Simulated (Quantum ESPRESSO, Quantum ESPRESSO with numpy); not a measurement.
# CO2 (invented, CdI2 type): band edges, effective masses and transport, part 6 of 6

Wanted: the gap, valleys, effective masses and constant-relaxation-time transport of CO2 (invented, CdI2 type).

Quantum ESPRESSO 7.5; DFT PBEsol, scalar-relativistic, plane waves, GBRV ultrasoft pseudopotentials.

So far. Step 6 (Bands along a path): On this path the gap is indirect, 4.78 eV, with the valence top between Γ and M and the conduction bottom at M. The least direct gap is 5.22 eV. Step 9 (Curvature at the band edges): The refined gap is 4.781 eV, 8 meV under the value on the ground-state mesh, which misses an extremum.

## 10. Transport from the interpolated bands

Boltzmann transport with one relaxation time: doping only moves the chemical potential, and τ drops out of the Seebeck and Hall coefficients.

This step: DFT PBEsol, scalar-relativistic, plane waves, GBRV ultrasoft pseudopotentials (Quantum ESPRESSO with numpy post-processing).

This step gave:

- hole density-of-states mass at 300 K: 15.2 m_e, all valleys
- electron density-of-states mass at 300 K: 6.34 m_e, all valleys; rough where light
- gap used: 4.781 eV

Rigid bands, constant relaxation time; rows that the mesh does not resolve are left out; y agrees with x. Transport, by row, the first 40 of 48 rows:

```csv
T (K),"doping (cm^-3, + holes)",mu - E_VBM (eV),S x (uV/K),S z (uV/K),sigma/tau x (1/(Ω m s)),sigma/tau z (1/(Ω m s)),kappa_e/tau x (W/(m K s)),kappa_e/tau z (W/(m K s)),S² sigma/tau x (W/(m K² s)),S² sigma/tau z (W/(m K² s)),"R_H, B along z (cm³/C)",Lorenz number (1e-8 V²/K²),conductivity mass (m_e),minority/majority carriers,mean S with tau ~ 1/DOS (uV/K)
300,-1.00e21,4.832,-123.2,-68.8,4.14e19,1.58e17,2.24e14,7.84e11,6.28e11,7.50e8,-0.00376,1.81,1.02,9.90e-82,-119.2
300,-3.00e20,4.781,-222,-159.3,1.25e19,6.86e16,6.04e13,2.42e11,6.15e11,1.74e9,-0.0125,1.61,1.01,2.40e-80,-213.4
300,-1.00e20,4.748,-315.5,-252,4.16e18,2.58e16,1.95e13,8.02e10,4.15e11,1.64e9,-0.0373,1.56,1.01,2.60e-79,-304.2
300,-3.00e19,4.715,-418.8,-355.3,1.25e18,8.08e15,5.77e12,2.40e10,2.19e11,1.02e9,-0.124,1.54,1.01,3.10e-78,-406.4
300,-1.00e19,4.686,-513.3,-449.9,4.17e17,2.73e15,1.92e12,7.98e9,1.10e11,5.52e8,-0.372,1.53,1.01,2.90e-77,-500.6
300,-3.00e18,4.654,-617.1,-553.6,1.25e17,8.22e14,5.75e11,2.39e9,4.76e10,2.52e8,-1.24,1.53,1.01,3.20e-76,-604.2
300,-1.00e18,4.626,-711.7,-648.2,4.17e16,2.74e14,1.92e11,7.98e8,2.11e10,1.15e8,-3.72,1.53,1.01,2.90e-75,-698.8
300,-1.00e17,4.566,-910.1,-846.6,4.17e15,2.75e13,1.91e10,79700000,3.45e9,19700000,-37.2,1.53,1.01,2.90e-73,-897.2
300,1.00e17,0.2484,1009,1059,4.05e15,1.53e14,1.89e10,7.02e8,4.12e9,1.71e8,34.7,1.55,1.02,2.90e-73,974.6
300,1.00e18,0.1888,810.8,860.8,4.05e16,1.53e15,1.89e11,7.02e9,2.66e10,1.13e9,3.47,1.55,1.02,2.90e-75,776.1
300,3.00e18,0.1604,716.2,766.1,1.22e17,4.59e15,5.66e11,2.11e10,6.23e10,2.69e9,1.16,1.55,1.02,3.20e-76,681.5
300,1.00e19,0.1292,612.4,662.3,4.05e17,1.53e16,1.89e12,7.03e10,1.52e11,6.71e9,0.347,1.55,1.02,2.90e-77,577.8
300,3.00e19,0.1007,517.9,567.5,1.21e18,4.60e16,5.67e12,2.11e11,3.25e11,1.48e10,0.116,1.56,1.03,3.20e-78,483.2
300,1.00e20,0.0691,414.5,463.3,4.03e18,1.54e17,1.89e13,7.09e11,6.93e11,3.31e10,0.0347,1.56,1.03,2.80e-79,379.9
300,3.00e20,0.0393,320.9,367.5,1.20e19,4.71e17,5.70e13,2.17e12,1.24e12,6.36e10,0.0116,1.58,1.04,3.00e-80,286.4
300,1.00e21,0.0032,220.8,260.5,3.90e19,1.66e18,1.92e14,7.73e12,1.90e12,1.12e11,0.00355,1.64,1.06,2.20e-81,186.9
600,-1.00e21,4.809,-180.4,-125.5,4.07e19,1.23e17,4.00e14,1.00e12,1.33e12,1.94e9,-0.00377,1.64,1.04,1.60e-40,-175.8
600,-3.00e20,4.729,-282.8,-223.5,1.23e19,4.48e16,1.13e14,3.02e11,9.83e11,2.24e9,-0.0125,1.53,1.03,2.50e-39,-277.1
600,-1.00e20,4.668,-377.3,-317,4.10e18,1.58e16,3.68e13,1.00e11,5.84e11,1.59e9,-0.0376,1.49,1.03,2.40e-38,-371
600,-3.00e19,4.604,-480.9,-420.3,1.23e18,4.86e15,1.10e13,3.01e10,2.85e11,8.58e8,-0.125,1.48,1.03,2.80e-37,-474.5
600,-1.00e19,4.546,-575.6,-514.9,4.10e17,1.63e15,3.65e12,1.00e10,1.36e11,4.32e8,-0.376,1.48,1.03,2.50e-36,-569.1
600,-3.00e18,4.484,-679.3,-618.6,1.23e17,4.90e14,1.09e12,3.01e9,5.68e10,1.87e8,-1.25,1.48,1.03,2.80e-35,-672.8
600,-1.00e18,4.427,-774,-713.3,4.10e16,1.63e14,3.64e11,1.00e9,2.46e10,83100000,-3.76,1.48,1.03,2.50e-34,-767.5
600,-1.00e17,4.308,-972.4,-911.7,4.10e15,1.63e13,3.64e10,1.00e8,3.88e9,13600000,-37.6,1.48,1.03,2.50e-32,-965.9
600,1.00e17,0.5467,1085,1108,3.25e15,1.62e14,2.49e10,1.23e9,3.82e9,1.99e8,39.6,1.28,1.27,2.50e-32,1048
600,1.00e18,0.4277,886.4,909.1,3.25e16,1.62e15,2.49e11,1.23e10,2.55e10,1.34e9,3.96,1.28,1.27,2.50e-34,849.4
600,3.00e18,0.3709,791.7,814.4,9.74e16,4.86e15,7.47e11,3.69e10,6.10e10,3.22e9,1.32,1.28,1.27,2.80e-35,754.8
600,1.00e19,0.3086,688,710.7,3.25e17,1.62e16,2.49e12,1.23e11,1.54e11,8.18e9,0.396,1.28,1.27,2.50e-36,651
600,3.00e19,0.2517,593.3,616,9.73e17,4.86e16,7.47e12,3.69e11,3.43e11,1.84e10,0.132,1.28,1.27,2.80e-37,556.4
600,1.00e20,0.1891,489.7,512.1,3.24e18,1.62e17,2.49e13,1.23e12,7.77e11,4.25e10,0.0396,1.28,1.27,2.50e-38,452.8
600,3.00e20,0.1313,395.4,417.3,9.67e18,4.86e17,7.46e13,3.71e12,1.51e12,8.47e10,0.0132,1.29,1.28,2.70e-39,358.5
600,1.00e21,0.0655,292.8,313,3.17e19,1.62e18,2.48e14,1.25e13,2.72e12,1.59e11,0.00401,1.3,1.3,2.30e-40,256.1
900,-1.00e21,4.774,-215,-161.4,4.01e19,1.02e17,5.65e14,1.14e12,1.85e12,2.65e9,-0.00377,1.56,1.05,1.30e-26,-209.9
900,-3.00e20,4.664,-318.1,-261.8,1.21e19,3.45e16,1.62e14,3.42e11,1.22e12,2.37e9,-0.0126,1.49,1.05,1.80e-25,-312.6
900,-1.00e20,4.574,-412.7,-355.7,4.04e18,1.20e16,5.34e13,1.14e11,6.88e11,1.51e9,-0.0377,1.47,1.04,1.70e-24,-407
900,-3.00e19,4.479,-516.4,-459.1,1.21e18,3.64e15,1.59e13,3.41e10,3.23e11,7.66e8,-0.126,1.46,1.04,2.00e-23,-510.7
900,-1.00e19,4.393,-611,-553.7,4.04e17,1.22e15,5.31e12,1.14e10,1.51e11,3.73e8,-0.377,1.46,1.04,1.80e-22,-605.3
900,-3.00e18,4.3,-714.8,-657.5,1.21e17,3.66e14,1.59e12,3.41e9,6.20e10,1.58e8,-1.26,1.46,1.04,2.00e-21,-709.1
900,-1.00e18,4.214,-809.5,-752.1,4.04e16,1.22e14,5.30e11,1.14e9,2.65e10,68900000,-3.77,1.46,1.04,1.80e-20,-803.7
900,-1.00e17,4.036,-1008,-950.5,4.04e15,1.22e13,5.30e10,1.14e8,4.11e9,11000000,-37.7,1.46,1.04,1.80e-18,-1002
```

Mean of the diagonal. The Seebeck coefficient by p-type doping:

```
p-type doping (cm^-3)  300 K (μV/K)  600 K (μV/K)  900 K (μV/K)
               1.0e17          1026          1092          1127
               1.0e18           828           894           928
               3.0e18           733           799           834
               1.0e19           629           696           730
               3.0e19           534           601           635
               1.0e20           431           497           532
               3.0e20           336           403           437
               1.0e21           234           300           333
```

The density of states has structure finer than the step of the table below, so its rows give means over 0.2 eV, whole bins alone (the curve runs from -1.5 to 6.26 eV). Peaks (eV: height): -0.66: 3.36, -0.34: 5.43.

The density of states by energy, zero at the valence-band maximum; means over each step:

```csv
energy (eV),density of states (states/eV/cell)
-1.4,1.41
-1.2,2.09
-1.0,2.02
-0.8,2.27
-0.6,2.48
-0.4,4.10
-0.2,4.07
0.0,0.935
0.2,0
0.4,0
0.6,0
0.8,0
1.0,0
1.2,0
1.4,0
1.6,0
1.8,0
2.0,0
2.2,0
2.4,0
2.6,0
2.8,0
3.0,0
3.2,0
3.4,0
3.6,0
3.8,0
4.0,0
4.2,0
4.4,0
4.6,0
4.8,0.290
5.0,0.544
5.2,0.571
5.4,0.615
5.6,0.655
5.8,0.724
6.0,0.797
```

Settings: bands on 18×18×8 points, 1505 star functions (5 a point), sums on 99×99×42; no shift of the gap.

The thermal density-of-states mass of electrons, 6.3 mₑ, differs from 7.3 mₑ from the curvature and the valley count: the parabola holds only over less than kT, as along a flat, narrow band, or the sum near the edge is coarse.

## 11. Summary of results

```
gap                                                      : 4.781 eV, indirect
valence-band maximum                                     : k = (0, 0.19, -0.11)
conduction-band minimum                                  : M
electron masses (mₑ)                                     : 0.408, 1.87, 56.1
electron valleys                                         : 3
hole valleys                                             : 6
hole masses along [100], from the top branch down (mₑ)   : 0.301
hole masses along [001], from the top branch down (mₑ)   : 
Seebeck coefficient at 300 K, n-type 1e19 cm⁻³ (x, y, z) : -513, -513, -450 µV/K
Seebeck coefficient at 300 K, p-type 1e19 cm⁻³ (x, y, z) : 612, 612, 662 µV/K
```

**Reading.** CO2 (invented, CdI2 type) has an indirect gap of 4.78 eV at this level, from k = (0, 0.19, -0.11) to M, with conductivity masses of 1.00 mₑ (from the curvature) for electrons and 1.0 mₑ (thermal average) for holes. The conduction valley is strongly anisotropic: its heaviest mass is 138 times its lightest. At 1e20 cm⁻³ and 300 K the power factor over τ is larger for holes, by a factor of 1.7; equal relaxation times are assumed, which favours heavy bands. Between 1e17 and 1e18 cm⁻³ the Seebeck coefficient of holes falls by 198 µV/K, the (k/e) ln 10 = 198 µV/K a decade of a non-degenerate gas. At 300 K and 1e18 cm⁻³ the holes give a Lorenz number of 1.55e-8 V²/K², against 1.86e-8 for one parabolic band: bands that are flat along one direction or narrow against kT pull it down (1.49e-8 in two dimensions). At 300 K and 1e18 cm⁻³ the electrons give a Lorenz number of 1.53e-8 V²/K², against 1.86e-8 for one parabolic band: bands that are flat along one direction or narrow against kT pull it down (1.49e-8 in two dimensions). Semilocal functionals usually give gaps that are too small, and light masses that are too light along with them. The structure was built on a prototype and is not known to exist; its stability against other structures was not tested. A zone-centre mode is imaginary: this structure is unstable and would distort.

Wall times in the study that this comes from, which may hold more runs than are used here (Quantum ESPRESSO's pw.x, PBEsol, CO2, 3 atoms, cutoff 45 Ry), all on 4 MPI ranks of Arm Neoverse V2, shared host:

| run | k-mesh | dense mesh | runs | wall time |
| --- | --- | --- | --- | --- |
| SCF | 9×9×4 | – | 1 | 1.9 s |
| cell relaxation | 12×12×4 | – | 1 | 23 s |
| SCF | 12×12×4 | – | 1 | 3.2 s |
| states at fixed density | 18×18×8 | 18×18×8 | 1 | 5.1 s |
| bands at fixed density | – | – | 4 | 1.5 to 3.5 s each |

Each time is that of one step. Some steps read the files of earlier runs, which need not all be listed here.

[Launcher and loader lines and one remark on files are left out of these logs.]

[Logs are printed without paths, hosts, clocks, repeated set-up lines and the standing remarks that a program may print on its own settings, such as how far it seeks lower states.]

[Hosts, paths, dates, database ids (printed as entryN), source tags and the programs' standing remarks are cut or masked in the printed files.]
